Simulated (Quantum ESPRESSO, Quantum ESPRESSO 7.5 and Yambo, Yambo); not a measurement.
**BaBrF (1T monolayer (Janus)): one start, several treatments of the self-energy**

How much does the gap of BaBrF (1T monolayer (Janus)) depend on the approximation to the self-energy?

Main program and level: Quantum ESPRESSO 7.5 and Yambo 5.3.0; PBE and many-body steps on it, plane waves.

## Step 1: The starting structure

The cell holds 3 atoms: 1 Ba, 1 F and 1 Br. Cell: a = 4.446 Å, b = 4.446 Å, c = 16.000 Å, α = 90.0°, β = 90.0°, γ = 120.0°. Vacuum lies along c.

The structure was relaxed with PBE. The runs that relaxed it are not among those shown. Spin-orbit coupling is left out unless a step names it.

## Step 2: Empty states on the mesh, 6×6×1 mesh, 381 bands

This step: Quantum ESPRESSO 7.5; DFT, PBE, plane waves, norm-conserving pseudopotentials.

The sums over transitions need many empty states on a uniform mesh; this step solves for them.

pw.in

```
&control
  calculation = 'nscf'
  prefix = 'x'
  outdir = 'o'
  pseudo_dir = 'pseudo'
/
&system
  ibrav = 0
  nat = 3
  ntyp = 3
  ecutwfc = 76.0
  nbnd = 381
  force_symmorphic = .true.
/
&electrons
  conv_thr = 1e-9
  electron_maxstep = 80
  diago_full_acc = .true.
  diago_thr_init = 5e-6
/
ATOMIC_SPECIES
  Ba 137.33 Ba.upf
  F 18.998 F.upf
  Br 79.904 Br.upf
CELL_PARAMETERS angstrom
  4.4459468596 0.0000000001 0.0000000000
  -2.2229734299 3.8503029243 0.0000000000
  0.0000000000 0.0000000000 16.0000000000
ATOMIC_POSITIONS crystal
  Ba 0.0000000000 0.0000000000 0.5225558664
  F 0.3333333333 0.6666666667 0.5728697011
  Br 0.6666666667 0.3333333333 0.4045744325
K_POINTS automatic
  6 6 1 0 0 0
```

On the command line:

```bash
$ OMP_NUM_THREADS=1 mpirun -n 4 pw.x -nk 4 -in pw.in > pw.out
```

The log of the run:

```text
Program PWSCF v.7.5 starts

     This program is part of the open-source Quantum ESPRESSO suite
     for quantum simulation of materials; please cite
         "P. Giannozzi et al., J. Phys.:Condens. Matter 21 395502 (2009);
         "P. Giannozzi et al., J. Phys.:Condens. Matter 29 465901 (2017);
         "P. Giannozzi et al., J. Chem. Phys. 152 154105 (2020);
     in publications or presentations arising from this work. More details at

     Atomic positions and unit cell read from directory:
     o/x.save/

     Message from routine setup:
[...]
20.1107  20.1512  20.2594  20.7922  21.0374  21.3845  21.5072  21.5573
     [... 36 further rows ...]
    67.8051  67.8656  67.9696  68.0924  68.2560  68.4302  68.4334  68.6979
    68.8217  68.9476  69.0753  69.1335  69.3540

          k = 0.0000-0.5774 0.0000 ( 20680 PWs)   bands (ev):

     [... further k-points ...]

     highest occupied, lowest unoccupied level (ev):    -3.0340    1.2539

     XML data file, pseudopotentials, collected wavefunctions

=------------------------------------------------------------------------------=
   JOB DONE.
=------------------------------------------------------------------------------=
```

Wall time 4.2 min (4 MPI ranks of Arm Neoverse V1, shared host); peak memory 2.9 GiB; 17 min of CPU time.

Numbers from this step:

```yaml
gap: 4.288 eV
k_of_the_valence_top: 0, 0, 0
k_of_the_conduction_bottom: 0, 0, 0
least_direct_gap: 4.288 eV
k_points_computed: 7
lowest_point_of_the_top_converged_band_above_the_valence_top: 71.9131 eV
```

On this mesh the gap is 4.288 eV.

The density comes from a self-consistent run that is not shown.

## Step 3: Conversion and set-up

This step: Yambo 5.3.0; conversion and set-up on PBE, plane waves, norm-conserving pseudopotentials.

The states are converted to the many-body program's format and the q mesh is built.

On the command line:

```bash
$ (cd o/x.save; p2y > p2y.log; mv SAVE ../..); yambo > setup.log
```

The log of the run:

```text
 Yambo, version 5.3.0

 [02] CORE Variables Setup
 =========================

  [02.01] Unit cells
  ==================

  Cell kind             :  HCP
  Atoms in the cell     :  Ba  F  Br
  number of Ba atoms    :  1
  number of F  atoms    :  1
  number of Br atoms    :  1

  List of atomic masses
  Mass of Ba    :  137.3300
  Mass of F     :  18.99800
  Mass of Br    :  79.90400

  List of atomic coordinates    : [cc]
  Ba1       :   0.00000   0.00000  15.79980  order 1
  F1       : -0.54606E-09   4.8507       17.321      order 2
[...]
BZ  Q-points                                      :   36

 K/Q-points units:
 rlu = crystal or reduced units; cc = cartesian coordinates; iku = interal k-units

 Q [1]          [rlu]:  0.000000  0.000000  0.000000
 Q [2]          [rlu]: -0.96719E-18  0.16667       0.0000
 Q [3]          [rlu]: -0.19344E-17  0.33333       0.0000
 Q [4]          [rlu]:  0.29016E-17 -0.50000       0.0000
 Q [5]          [rlu]:  0.166667  0.166667  0.000000
 Q [6]          [rlu]:  0.166667  0.333333  0.000000
 Q [7]          [rlu]:  0.333333  0.333333  0.000000

  [03.01] X indexes
  =================

   [03.01.01] Sigma indexes
   ========================

 [06] Game Over & Game summary
```

## Step 4: G0W0, Godby-Needs plasmon pole

G0W0 replaces the xc potential by the self-energy, built once from these orbitals. Only a window of levels is corrected, while the sums run over the empty bands that the input names.

This step: G0W0 on PBE, plane waves, norm-conserving pseudopotentials.

gw2.in

```
HF_and_locXC
gw0
dyson
ppa
em1d
rim_cut
rim_w
RandQpts= 3000000
RandGvec= 100 RL
CUTGeo= "slab z"
RandGvecW= 9 RL
EXXRLvcs= 76 Ry
VXCRLvcs= 304 Ry
Chimod= "HARTREE"
% BndsRnXp
 1 | 186 |
%
NGsBlkXp= 8 Ry
% LongDrXp
 1 | 1 | 0 |
%
% GbndRnge
 1 | 186 |
%
DysSolver= "n"
ExtendOut
PPAPntXp= 27.21138 eV
% QPkrange
 1 | 1 | 16 | 19 |
%
```

On the command line:

```bash
$ OMP_NUM_THREADS=1 mpirun -n 4 yambo -F gw2.in -J gw2 -C gw2 > gw2.log
```

The log of the run:

```text
 Yambo, version 5.3.0

 [02] CORE Variables Setup
 =========================

  [... cell, symmetries and grids as in the set-up ...]

  [02.05] Energies & Occupations
  ==============================

  [X] === General ===
  [X] Electronic Temperature                        :  0.000000  0.000000 [eV K]
  [X] Bosonic    Temperature                        :  0.000000  0.000000 [eV K]
  [X] Finite Temperature mode                       : no
  [X] El. density                                   :  0.12414E+24 [cm-3]
  [X] Fermi Level                                   : -3.033962 [eV]

  [X] === Gaps and Widths ===
  [X] Conduction Band Min                           :  4.287880 [eV]
  [X] Valence Band Max                              :  0.000000 [eV]
  [X] Filled Bands                                  :  17
  [X] Empty Bands                                   :    18   381
  [X] Direct Gap                                    :  4.287880 [eV]
  [X] Direct Gap localized at k                     :  1
  [X] Indirect Gap                                  :  4.287880 [eV]
  [X] Indirect Gap between kpts                     :  1  1
  [X] Last valence band width                       :  0.327376 [eV]
  [X] 1st conduction band width                     :  0.952795 [eV]

 [03] Transferred momenta grid and indexing
 ==========================================

 IBZ Q-points                                      :   7
 BZ  Q-points                                      :   36

 K/Q-points units:
 rlu = crystal or reduced units; cc = cartesian coordinates; iku = interal k-units

 Q [1]          [rlu]:  0.000000  0.000000  0.000000
 Q [2]          [rlu]: -0.96719E-18  0.16667       0.0000
 Q [3]          [rlu]: -0.19344E-17  0.33333       0.0000
 Q [4]          [rlu]:  0.29016E-17 -0.50000       0.0000
 Q [5]          [rlu]:  0.166667  0.166667  0.000000
 Q [6]          [rlu]:  0.166667  0.333333  0.000000
 Q [7]          [rlu]:  0.333333  0.333333  0.000000

 [04] Coloumb potential Random Integration (RIM)
 ===============================================

 Performing RIM of v_slab

  [04.01] RIM initialization
  ==========================

  * Diagonal components only detected *

  8 x (sBL volume)        :  0.029823 [a.u.]
  sBZ random points       :  3000000
  Points outside the sBZ  :  24001124
  RL volume               :  0.134204 [a.u.]
  Integrated volume       :  0.134197 [a.u.]

  [04.02] RIM integrals
  =====================

  Gamma point sphere radius             :  0.033794 [a.u.]
  Points outside the sphere             :  2398760
  [Int_sBZ(q=0) 1/q^2]*(Vol_sBZ)^(-1/3) =:  7.434101
                                 should be <:  7.795600

  Summary of Coulomb integrals for non-metallic bands |Q|[au] RIM/Bare

  Q [1] 0.100000E-4 0.953628 * Q [2] 0.143925 0.973537
  Q [5] 0.249285 1.016814 * Q [3] 0.287849 1.018724
  Q [6] 0.380789 1.016049 * Q [4] 0.431774 1.013908
  Q [7] 0.498569 1.010881
  Non-periodic chartesian directions : none
  Optical renormalization            :  30.23562 [au]
  Polarizability dimension           : length

 [05] Coloumb potential CutOffslab
 =================================

 Cut directionsZ
 Slab Cutoff:Z
 Symmetry test passed : yes

 [WARNING] [Xp] User bands 1-186 break level degeneracy

 [06] Dipoles
 ============

  [06.01] Setup: observables and procedures
  =========================================

 [07] Dynamic Dielectric Matrix (PPA)
 ====================================

 [WR./gw2//ndb.pp]---------------------------------------------------------------
  Brillouin Zone Q/K grids (IBZ/BZ)                :    7   36    7   36
  RL vectors                                       :  24341 [WF]
  Coulomb cutoff potential                         : slab z
  Electronic Temperature                           :  0.000000 [K]
  Bosonic    Temperature                           :  0.000000 [K]
  PPA    diel. fun.  energies                      : Perdew, Burke & Ernzerhof(X)+Perdew, Burke & Ernzerhof(C)
  wavefunctions                                    : Perdew, Burke & Ernzerhof(X)+Perdew, Burke & Ernzerhof(C)
  Global Gauge                                     : length
  X matrix size                                    :   723
  X band range                                     :    1  186
  X e/h energy range                               : -1.000000 -1.000000 [eV]
  X Time ordering                                  : R
  X Hxc Kernel                                     : HARTREE
  X Drude frequency                                :  0.000000  0.000000
  X poles                                          :  100.0000 [o/o]
  RL vectors in the sum                            :  24341
  [r,Vnl] included                                 : yes
  Field direction                                  :  0.707107E-5  0.707107E-5   0.00000
  BZ energy Double Grid                            : no
  BZ energy DbGd points                            : 0
  BZ Q point size factor                           : -1.000000
  X Optical Averaged directions                    : none

 [08] Local Exchange-Correlation + Non-Local Fock
 ================================================

 [VXC] Plane waves :  165425
 [EXS] Plane waves :  20681

 QP @ state[ 1 ] K range:  1  1
 QP @ state[ 1 ] b range:  16  19

 [xc] Functional : Perdew, Burke & Ernzerhof(X)+Perdew, Burke & Ernzerhof(C)
 [xc] LIBXC used to calculate xc functional
  PP Number of Atomic Species                      :  3
  NLCC RL compoments                               :  165425
  PP Number of Atomic Species                      :  3
  NLCC RL compoments                               :  165425

 [xc] E_xc :  -20.90908 [Ha]
      E_xc :  -41.81817 [Ry]

  Local XC kind (lXC) : Perdew, Burke & Ernzerhof(X)+Perdew, Burke & Ernzerhof(C)
  Non-Local XC kind (nlXC) : Hartree-Fock

  Corrections @ K [1] :  [eV]
 <16|nlXC|16> = -19.76104  0.67632E-17 <16|lXC|16> = -14.56755 -0.17768E-31
 <17|nlXC|17> = -19.76104 -0.63867E-17 <17|lXC|17> = -14.56755  0.18882E-15
 <18|nlXC|18> = -2.105587 -0.26950E-19 <18|lXC|18> = -4.732753  0.21180E-24
 <19|nlXC|19> = -4.922280 -0.71681E-18 <19|lXC|19> = -8.909653 -0.30294E-25

 [09] Dyson equation: Newton solver
 ==================================

  [09.01] RIM-W interpolation
  ===========================

  [WARNING] RIM-W works only for 2D semiconductors with slab cutoff
  Found compatible q grid: 2D
  q_min[ 1 ]:  0.16667      0.16253E-11   0.0000     [rlu]
   0.166667  0.083333  0.000000 [iku]
  q_min[ 2 ]:  0.96719E-18  0.16667       0.0000     [rlu]
  -0.43287E-11  0.16667       0.0000     [iku]
  G-vectors :   9
  G-vectors loaded:   61
  Number of interpolated frequencies:  2

  Evaluating coefficients q = 0
  Evaluating coefficients q = 0

  [09.02] RIM-W integrals
  =======================

  8 x (sBL volume)        :  0.029823 [a.u.]
  sBZ random points       :  3000000
  Points outside the sBZ  :  24001124
  RL volume               :  0.134204 [a.u.]
  Integrated volume       :  0.134197 [a.u.]

  [09.03] RIM integrals
  =====================

  Comparison between head Wc = W - v averages: < Wc > [au] RIM-W/RIM

   < -Wc [Q = 1] > 0.907278E-2 0.501972E-5 * < -Wc [Q = 2] > 0.002502 0.002423
   < -Wc [Q = 3] > 0.553279E-3 0.545893E-3 * < -Wc [Q = 4] > 0.203564E-3 0.201900E-3
   < -Wc [Q = 5] > 0.775143E-3 0.763593E-3 * < -Wc [Q = 6] > 0.280062E-3 0.277684E-3
   < -Wc [Q = 7] > 0.140485E-3 0.139774E-3

  Comparison between head Wc = W - v averages: < Wc > [au] RIM-W/RIM

   < -Wc [G = 1,G`=0] > 0.907278E-2 0.501972E-5 * < -Wc [G = 2,G`=0] >-0.884610E-3  0.00000
   < -Wc [G = 3,G`=0] >-0.884698E-3  0.00000 * < -Wc [G = 4,G`=0] > 0.304060E-4  0.00000
   < -Wc [G = 5,G`=0] > 0.304171E-4  0.00000 * < -Wc [G = 6,G`=0] > 0.250662E-4  0.00000
   < -Wc [G = 7,G`=0] > 0.250500E-4  0.00000 * < -Wc [G = 8,G`=0] >-0.909162E-5  0.00000
   < -Wc [G = 9,G`=0] >-0.908983E-5  0.00000

 [10] G0W0 (W PPA)
 =================

 [  GW  ] Bands range     :    1  186
 [GW/PPA] G damping       :  0.100000 [eV]

 QP @ state[ 1 ] K range:  1  1
 QP @ state[ 1 ] b range:  16  19

  Sc/G bands                                       :    1  186
  Sc/G damping                                     :  0.100000 ev
  Sc bands terminator                              : no
  Sx RL components                                 :  20681

  QP @ state[ 1 ] K range                          :  1  1
  QP @ state[ 1 ] b range                          :  16  19
  GF energies kind                                 : Perdew, Burke & Ernzerhof(X)+Perdew, Burke & Ernzerhof(C)
  GF WF`s kind                                     : Perdew, Burke & Ernzerhof(X)+Perdew, Burke & Ernzerhof(C)
  Xs energies kind                                 : Perdew, Burke & Ernzerhof(X)+Perdew, Burke & Ernzerhof(C)
  Xs WF`s kind                                     : Perdew, Burke & Ernzerhof(X)+Perdew, Burke & Ernzerhof(C)

 [14] Game Over & Game summary
```

Numbers from this step:

```yaml
g0w0_gap_on_the_points_computed: 8.033 eV
starting_gap_on_the_mesh: 4.288 eV
k_of_the_valence_top: 0, 0, 0
k_of_the_conduction_bottom: 0, 0, 0
least_direct_g0w0_gap_on_the_computed_points: 8.033 eV
z_at_the_valence_top: 0.8388
z_at_the_conduction_bottom: 0.9155
```

The gap on the mesh goes from 4.29 eV to 8.03 eV, a correction of +3.74 eV.

[end of part 1 of 2]

[Paths, hosts, dates, memory and timing lines, banners, echoed tables and standing remarks are left out of the program output.]

[Logs are printed without paths, hosts, clocks, repeated set-up lines and the standing remarks that a program may print on its own settings, such as how far it seeks lower states.]

[Runs of the session that timed out or met a known fault of the program may be left out.]

[Hosts, paths, dates, database ids (printed as entryN), source tags and the programs' standing remarks are cut or masked in the printed files.]
